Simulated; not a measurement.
# Simulated STM of Rh(100)-p(2x2)-Tl surface alloy, part 2 of 3

Aim: Tersoff-Hamann images and vacuum spectra of Rh(100)-p(2x2)-Tl surface alloy.

Plane-wave DFT, PBE-D3(BJ), built-in PAW (the session's first sound run).

So far, work function, upper face (eV): step 2 (relaxing the slab) 4.67.

## (3) Images and spectra

This step: plane-wave DFT, PBE-D3(BJ), built-in PAW; Tersoff-Hamann images.

In the Tersoff-Hamann model the current follows the density of the states between the Fermi level and the bias, at the tip's place. That density is a faint tail, so the mesh is dense, empty bands are added and converged tightly, and narrow windows give the spectrum.

input.yaml

```yaml
crystal:
  lattice:
    - [5.374011537, 0.0, 0.0]
    - [0.0, 5.374011537, 0.0]
    - [0.0, 0.0, 23.048]
  atoms:
    - { symbol: Rh, position: [0.25, 0.25, 0.3687955571] }
    - { symbol: Rh, position: [0.25, 0.75, 0.3687955571] }
    - { symbol: Rh, position: [0.75, 0.25, 0.3687955571] }
    - { symbol: Rh, position: [0.75, 0.75, 0.3687955571] }
    - { symbol: Rh, position: [0.0, 0.0, 0.451232211] }
    - { symbol: Rh, position: [0.0, 0.5, 0.451232211] }
    - { symbol: Rh, position: [0.5, 0.0, 0.451232211] }
    - { symbol: Rh, position: [0.5, 0.5, 0.451232211] }
    - { symbol: Rh, position: [0.2507416041, 0.2507416041, 0.5336515197] }
    - { symbol: Rh, position: [0.2507416041, 0.7492583959, 0.5336515197] }
    - { symbol: Rh, position: [0.7492583959, 0.2507416041, 0.5336515197] }
    - { symbol: Rh, position: [0.7492583959, 0.7492583959, 0.5336515197] }
    - { symbol: Rh, position: [0.0, 0.0, 0.6126475121] }
    - { symbol: Rh, position: [0.0, 0.5, 0.6135337348] }
    - { symbol: Rh, position: [0.5, 0.0, 0.6135337348] }
    - { symbol: Tl, position: [0.5, 0.5, 0.6456659778] }
kpoints:
  mp_grid: { grid: [12, 12, 1] }
hamiltonian:
  xc: pbe
  dispersion: d3bj
scf:
  occupations: { method: fermi_dirac, width: 0.05 }
  convergence: { dr2_threshold: 1.0e-09 }
  n_extra_bands: 31
efield:
  axis: 3
  dipole_correction: true
  ramp_position: 0.97
  ramp_width: 0.06
output:
  band_densities:
    - { e_range: [-0.2, 0] }
    - { e_range: [-0.7, 0] }
    - { e_range: [-1.5, 0] }
    - { e_range: [0, 0.2] }
    - { e_range: [0, 0.7] }
    - { e_range: [0, 1.5] }
    - { e_range: [-2.0, -1.8] }
    - { e_range: [-1.8, -1.6] }
    - { e_range: [-1.6, -1.4] }
    - { e_range: [-1.4, -1.2] }
    - { e_range: [-1.2, -1.0] }
    - { e_range: [-1.0, -0.8] }
    - { e_range: [-0.8, -0.6] }
    - { e_range: [-0.6, -0.4] }
    - { e_range: [-0.4, -0.2] }
    - { e_range: [0.2, 0.4] }
    - { e_range: [0.4, 0.6] }
    - { e_range: [0.6, 0.8] }
    - { e_range: [0.8, 1.0] }
    - { e_range: [1.0, 1.2] }
    - { e_range: [1.2, 1.4] }
    - { e_range: [1.4, 1.6] }
    - { e_range: [1.6, 1.8] }
    - { e_range: [1.8, 2.0] }
  band_residual_tolerance: 0.0001
  dos: { projected: true, e_range: [-5, 4] }
  write_potential: true
  write_density: true
  volumetric_format: npy
```

Started as:

```sh
$ dft run input.yaml --threads 4 --pin off --max-ram 6144MiB --backend cpu --events-out ev --progress --plain --runs-dir out
```

Numbers of over 12 decimals in the logs are rounded to 6 here.

The program printed:

```text
[...]
Crystal: 16 atoms, lattice volume = 665.626 Å³
Basis set: ecut = 420 eV, 12949 PW (Γ)
Bands: 165, of which v1, the nominal top of the filled ones, is band 134 counted from 1 (133 counted from 0)
Symmetry: 8 space group operations
[...]
k-points: 28 of 144
[...]
SCF iter   1: F=—  HF=-107487.345255 eV  |F-HF|=—  |Δ(HF+E_count)|=         —  Δρ=8.57e-3  dr2=3.28e0  ethr=1.77e-3  p=0.105 e·Å  D=2.85e-2 V/Å  ΔV_dip=-0.66 eV  dr2_dipole=6.71e-1  V_vac-E_F(+/−)=4.16/4.81 eV  ⟨swp⟩=7.9  Hψ=20253  notcnv=0  defer=255
[...]
SCF iter  12: F=-107487.250747 eV  HF=-107487.250747 eV  |F-HF|=7.42e-10  |Δ(HF+E_count)|=   1.66e-8  Δρ=1.83e-7  dr2=4.62e-10  ethr=1.00e-12  p=0.064 e·Å  D=1.74e-2 V/Å  ΔV_dip=-0.40 eV  dr2_dipole=7.47e-12  V_vac-E_F(+/−)=4.68/5.08 eV  ⟨swp⟩=21.5  Hψ=19845  notcnv=0
SCF 1 converged in 12 iterations: F = -107487.250747 eV  dr2 = 4.62e-10
[...]
NSCF: frozen V_eff on 1 k-points
efield: sawtooth ramp at fractional position 0.9700 (kept from the solve that this one continues, or follows in the run), width 0.0600; the density the first Hamiltonian is built on has a dipole p = 0.064 e·Å; the dipole correction subtracts the counter field D = 1.74e-2 V/Å, which shifts the + side's vacuum level by -0.40 eV against the − side's; the planar-averaged density in the ramp window peaks in size at 2.7e-6 e/Å³
[...]
SCF converged after 12 iterations
Free energy (F): -107487.250747 eV
[...]
Internal energy: -107487.038385 eV  (E = F + TS)
E sigma→0 (E₀):  -107487.144566 eV
Entropy (-TS):   -0.212362 eV (-13.273 meV/atom)
Fermi energy:    4.171551 eV
Dipole field:    D = 0.017416 V/Å  (p = 0.064065 e·Å, saw-weighted, corrected)
Work function:   Φ+ = 4.6825 eV   Φ− = 5.0839 eV
[...]
--- Band table (eV; the first three rows and the last of 28) ---
  k-point 0: bands = [... 130 lower, 4.3620, 4.4008, 4.4075, 4.5034, 4.5034, 4.5640, 4.6851, 4.7174, ... 27 higher]
  k-point 1: bands = [... 130 lower, 4.2368, 4.3548, 4.4443, 4.5121, 4.5361, 4.6137, 4.6186, 4.6924, ... 27 higher]
  k-point 2: bands = [... 130 lower, 4.2238, 4.2484, 4.3497, 4.4404, 4.5171, 4.5371, 4.5849, 4.6476, ... 27 higher]
  k-point 27: bands = [... 130 lower, 3.3016, 3.3016, 3.5022, 3.5022, 3.5413, 3.8326, 3.8797, 3.9008, ... 27 higher]
--- Band densities, each state counted as filled ---
  window                                       electrons  max residual (eV)  cut levels
  e_range: [-0.2, 0]                            5.291667             3.3e-6           0
  e_range: [-0.7, 0]                           19.333333             3.3e-6           0
  e_range: [-1.5, 0]                           40.375000             3.3e-6           0
  e_range: [0, 0.2]                             4.986111             2.3e-5           0
  e_range: [0, 0.7]                            17.847222             3.1e-5           0
  e_range: [0, 1.5]                            25.319444             3.5e-5           0
  e_range: [-2, -1.8]                           4.486111             1.4e-6           0
  e_range: [-1.8, -1.6]                         4.750000             1.4e-6           0
  e_range: [-1.6, -1.4]                         5.444444             1.2e-6           0
  e_range: [-1.4, -1.2]                         4.944444             1.3e-6           0
  e_range: [-1.2, -1]                           4.694444             1.4e-6           0
  e_range: [-1, -0.8]                           6.152778             2.1e-6           0
  e_range: [-0.8, -0.6]                         5.638889             2.2e-6           0
  e_range: [-0.6, -0.4]                         5.194444             2.0e-6           0
  e_range: [-0.4, -0.2]                         5.763889             2.2e-6           0
  e_range: [0.2, 0.4]                           4.569444             3.1e-5           0
  e_range: [0.4, 0.6]                           6.569444             2.8e-5           0
  e_range: [0.6, 0.8]                           4.486111             3.1e-5           0
  e_range: [0.8, 1]                             1.763889             2.7e-5           0
  e_range: [1, 1.2]                             1.305556             3.3e-5           0
  e_range: [1.2, 1.4]                           1.055556             3.5e-5           0
  e_range: [1.4, 1.6]                           1.041667             3.2e-5           0
  e_range: [1.6, 1.8]                           0.902778             3.5e-5           0
  e_range: [1.8, 2]                             1.305556             3.5e-5           0
```

It took 2.4 min on 4 threads of Arm Neoverse V2, shared host; peak memory 4.3 GiB; 9.3 min of CPU time.

The column dr2 measures how far the density is from self-consistency, as an energy; F and HF (Harris–Foulkes) agree once it is small.

Numbers from this step:

- energy at zero smearing: -107487.1446 eV
- work function, upper face: 4.682 eV
- work function, lower face: 5.084 eV
- dipole along the normal: 0.06406 e·Å
- decay constant at -0.2 V: 1.185 Å⁻¹
- decay constant at -0.7 V: 1.209 Å⁻¹
- decay constant at -1.5 V: 1.229 Å⁻¹
- decay constant at +0.2 V: 1.168 Å⁻¹
- decay constant at +0.7 V: 1.148 Å⁻¹
- decay constant at +1.5 V: 1.095 Å⁻¹
- step between the vacuum levels: -0.4014 eV

Tip height over the top atom over a1 and a2. Constant current at the density 2.051e-05 e/Å^3, sample bias +0.2 V.

Ten even steps from '0' (2.73 Å) to '9' (3.37 Å):
```
000000112221100000
000000123332100000
000001234443210000
000012445554421000
000124566766542100
011245678887654211
112346789998764321
223456899999865432
223457899999875432
223456899999865432
112346789998764321
011245678887654211
000124566766542100
000012445554421000
000001234443210000
000000123332100000
000000112221100000
000000012221000000
```
Columns: a1 from 0 to 0.944; rows upwards: a2 from 0 to 0.944.

Tip height over the top atom over a1 and a2. Constant current at the density 3.301e-05 e/Å^3, sample bias -0.2 V.

Ten even steps from '0' (2.95 Å) to '9' (3.12 Å):
```
211000012221000011
110000012221000001
000000122322100000
000000123332100000
000001245554210000
000112456765421100
111224578887542211
222235689998653222
222335789998753322
222235689998653222
111224578887542211
000112456765421100
000001245554210000
000000123332100000
000000122322100000
110000012221000001
211000012221000011
221000012221000012
```
Columns: a1 from 0 to 0.944; rows upwards: a2 from 0 to 0.944.

Tip height over the top atom over a1 and a2. Constant current at the density 2.893e-07 e/Å^3, sample bias -0.2 V.

Ten even steps from '_' (4.995 Å) to '@' (5.011 Å):
```
****++--::..................::--++**
++++==--......................--==++
==----..____....::::::....____..----
--::..______..::------::..______..::
......______..--++++++--..______....
............--++******++--..........
........::--++**%%%%%%**++--::......
......::--++**%%@@@@@@%%**++--::....
......::--++**%%@@@@@@%%**++--::....
......::--++**%%@@@@@@%%**++--::....
........::--++**%%%%%%**++--::......
............--++******++--..........
......______..--++++++--..______....
--::..______..::------::..______..::
==----..____....::::::....____..----
++++==--......................--==++
****++--::..................::--++**
****++==--..................--==++**
```
Columns: a1 from 0 to 0.944; rows upwards: a2 from 0 to 0.944.

Tip height over the top atom over a1 and a2. Constant current at the density 1.462e-06 e/Å^3, sample bias -1.5 V.

Ten even steps from '_' (4.95 Å) to '@' (5.06 Å):
```
________..::::----------::::..______
______....::----======----::....____
____....::----==++++++==----::....__
......::::--==++++**++++==--::::....
..::::----==++**######**++==----::::
::::----==++**##%%%%%%##**++==----::
------==++**##%%@@@@@@%%##**++==----
----==++++##%%@@@@@@@@@@%%##++++==--
----==++**##%%@@@@@@@@@@%%##**++==--
----==++++##%%@@@@@@@@@@%%##++++==--
------==++**##%%@@@@@@%%##**++==----
::::----==++**##%%%%%%##**++==----::
..::::----==++**######**++==----::::
......::::--==++++**++++==--::::....
____....::----==++++++==----::....__
______....::----======----::....____
________..::::----------::::..______
________....::----------::....______
```
Columns: a1 from 0 to 0.944; rows upwards: a2 from 0 to 0.944.

Density over a1 and a2. Constant height 5 Å over the top atom, sample bias -1.5 V.

Ten even steps from '0' (1.30 × 1e-6 e/Å³) to '9' (1.72 × 1e-6 e/Å³):
```
000011223332211000
000012233333221000
000112344444321100
111123455555432111
112234566666543221
222345677877654322
223456788988765432
333456789998765433
333456899999865433
333456789998765433
223456788988765432
222345677877654322
112234566666543221
111123455555432111
000112344444321100
000012233333221000
000011223332211000
000011223332211000
```
Columns: a1 from 0 to 0.944; rows upwards: a2 from 0 to 0.944.

The local density of states 4 A over the top atom by energy, zero at the Fermi level; values in e/(Å³ eV):

```
energy (eV)  mean over the cell  over Tl (atom 16)  over Rh (atom 13)
      -1.90              1.9e-6             4.6e-6             7.6e-7
      -1.70              2.3e-6             4.0e-6             2.1e-6
      -1.50              3.6e-6             7.0e-6             2.0e-6
      -1.30              6.3e-6             1.1e-5             3.4e-6
      -1.10              9.1e-6             1.6e-5             5.5e-6
      -0.90              1.9e-5             3.0e-5             1.0e-5
      -0.70              7.7e-6             1.1e-5             5.9e-6
      -0.50              1.2e-5             1.1e-5             1.5e-5
      -0.30              1.4e-5             1.5e-5             1.6e-5
      -0.10              1.6e-5             1.8e-5             1.6e-5
       0.10              1.0e-5             2.0e-5             5.7e-6
       0.30              1.6e-5             2.4e-5             9.2e-6
       0.50              1.6e-5             2.7e-5             1.0e-5
       0.70              1.2e-5             2.0e-5             9.2e-6
       0.90              2.2e-5             3.7e-5             1.6e-5
       1.10              3.4e-5             7.4e-5             1.5e-5
       1.30              1.7e-5             2.2e-5             1.4e-5
       1.50              3.9e-5             5.7e-5             2.6e-5
       1.70              8.4e-5             1.2e-4             6.4e-5
       1.90              5.9e-5             1.1e-4             3.2e-5
```

States from 0 to 0.2 eV. Table of planar mean of the window's density by height over the top atom:

```
height over the top atom (Å)  planar mean of the window's density (e/Å³)
                        1.50                                      5.7e-4
                        1.75                                      3.4e-4
                        2.00                                      2.0e-4
                        2.25                                      1.1e-4
                        2.50                                      6.4e-5
                        2.75                                      3.6e-5
                        3.00                                      2.1e-5
                        3.25                                      1.2e-5
                        3.50                                      6.5e-6
                        3.75                                      3.6e-6
                        4.00                                      2.0e-6
                        4.25                                      1.1e-6
                        4.50                                      6.3e-7
                        4.75                                      3.5e-7
                        5.00                                      1.9e-7
                        5.25                                      1.1e-7
                        5.50                                      5.9e-8
                        5.75                                      3.3e-8
                        6.00                                      1.8e-8
                        6.25                                      1.0e-8
                        6.50                                      5.7e-9
                        6.75                                      3.2e-9
```

Projected DOS per atom over height of the atomic layer and energy from the Fermi level. Layers: Rh4 Rh4 Rh4 Rh3 Tl from below.

Ten even steps from '0' (0.14 states/eV) to '9' (2.55 states/eV), each cell a mean:
```
00002
00002
00002
00002
00003
00002
10002
22211
67761
65451
95571
84591
74581
94481
73361
77681
66761
44641
54450
44450
46530
37620
```
Columns: height of the atomic layer (Å) from 8.5 to 14.9 (not evenly spaced); rows upwards: energy from the Fermi level (eV) from -4.97 to 3.92.

Band density in the ca plane at fractional y = 0.500, with atoms of Rh and Tl within 0.2 Å of it.

Values in Å⁻³, 8 rows by 16 columns, each cell a mean:
```
0.00 0.00 0.00 0.05 0.08 0.01 0.01 0.08 0.05 0.01 0.00 0.00 0.00 0.00 0.00 0.00
0.00 0.01 0.00 0.01 0.01 0.00 0.00 0.01 0.01 0.00 0.00 0.00 0.00 0.00 0.00 0.00
0.00 0.01 0.00 0.01 0.02 0.00 0.00 0.00 0.00 0.00 0.00 0.00 0.00 0.00 0.00 0.00
0.00 0.00 0.00 0.05 0.08 0.00 0.00 0.00 0.00 0.00 0.00 0.00 0.00 0.00 0.00 0.00
0.00 0.00 0.00 0.04 0.06 0.00 0.00 0.00 0.00 0.00 0.00 0.00 0.00 0.00 0.00 0.00
0.00 0.01 0.00 0.01 0.01 0.00 0.00 0.00 0.00 0.00 0.00 0.00 0.00 0.00 0.00 0.00
0.00 0.01 0.00 0.01 0.02 0.00 0.00 0.02 0.02 0.00 0.00 0.00 0.00 0.00 0.00 0.00
0.00 0.00 0.00 0.09 0.12 0.01 0.01 0.12 0.07 0.01 0.00 0.00 0.00 0.00 0.00 0.00
```
Columns run along c (16.0 Å, from fractional 0.28 to 0.98 of the cell), rows up along a (5.4 Å). Atoms in or near the plane, at fractional coordinates: Rh at (0.45, 0.00), Rh at (0.45, 0.50), Rh at (0.61, 0.00), Tl at (0.65, 0.50).

Band density in the ca plane at fractional y = 0.500, with atoms of Rh and Tl within 0.2 Å of it.

Ten steps, logarithmic in the rise over the least value, from '0' (0.00 Å⁻³) to '9' (0.75 Å⁻³), each cell a mean:
```
01122212478986310137898753100000000000000000
01122222256764211114677542100000000000000000
01233322123432122212454332100000000000000000
01233332112321112221222222100000000000000000
01223322235543212221111222110000000000000000
01122222357865211111001221110000000000000000
01112212478986310111002221110000000000000000
01122212478876311111001321110000000000000000
01122222246754212211111222110000000000000000
01233332123432112221122222100000000000000000
01233332112321112211233322100000000000000000
01223322235543112113565432100000000000000000
01122222367875311125787643100000000000000000
01111112589997310147999853100000000000000000
```
Columns run along c (16.0 Å, from fractional 0.28 to 0.98 of the cell), rows up along a (5.4 Å). Atoms in or near the plane, at fractional coordinates: Rh at (0.45, 0.00), Rh at (0.45, 0.50), Rh at (0.61, 0.00), Tl at (0.65, 0.50).

Band density in the ca plane at fractional y = 0.500, with atoms of Rh and Tl within 0.2 Å of it.

Ten steps, logarithmic in the rise over the least value, from '0' (0.0 Å⁻³) to '9' (1.8 Å⁻³), each cell a mean:
```
00112212478876311147898753100000000000000000
01122222246653221124687532100000000000000000
01223332123432122212454322100000000000000000
01223332112321122221222222100000000000000000
01123322134542222221111222110000000000000000
00122221357765211111001222110000000000000000
00111112478886311110002221110000000000000000
00112212468876311110002221110000000000000000
01122222246653212211111222110000000000000000
01123322123432122221122222100000000000000000
01223332112321122212343321100000000000000000
01123322234542222113576432100000000000000000
00122222357765311136797642100000000000000000
00112112478986410148999853100000000000000000
```
Columns run along c (16.0 Å, from fractional 0.28 to 0.98 of the cell), rows up along a (5.4 Å). Atoms in or near the plane, at fractional coordinates: Rh at (0.45, 0.00), Rh at (0.45, 0.50), Rh at (0.61, 0.00), Tl at (0.65, 0.50).

By hand: a state at energy E under a flat barrier decays with κ = 0.512 √(barrier in eV) Å⁻¹. For the window at +0.2 V the mean barrier is 4.68 − (+0.10) = 4.58 eV, so κ = 1.10 Å⁻¹ for states at the zone centre; the fit gives 1.17 Å⁻¹. It is larger, as for states with momentum along the surface, which decay faster.

Over the biases and setpoints the corrugation runs from 0.016 to 0.64 Å.

(Continued in part 3 of 3.)

[Logs are printed without paths, hosts, clocks, repeated set-up lines and the standing remarks that a program may print on its own settings, such as how far it seeks lower states.]

[Hosts, paths, dates, database ids (printed as entryN), source tags and the programs' standing remarks are cut or masked in the printed files.]
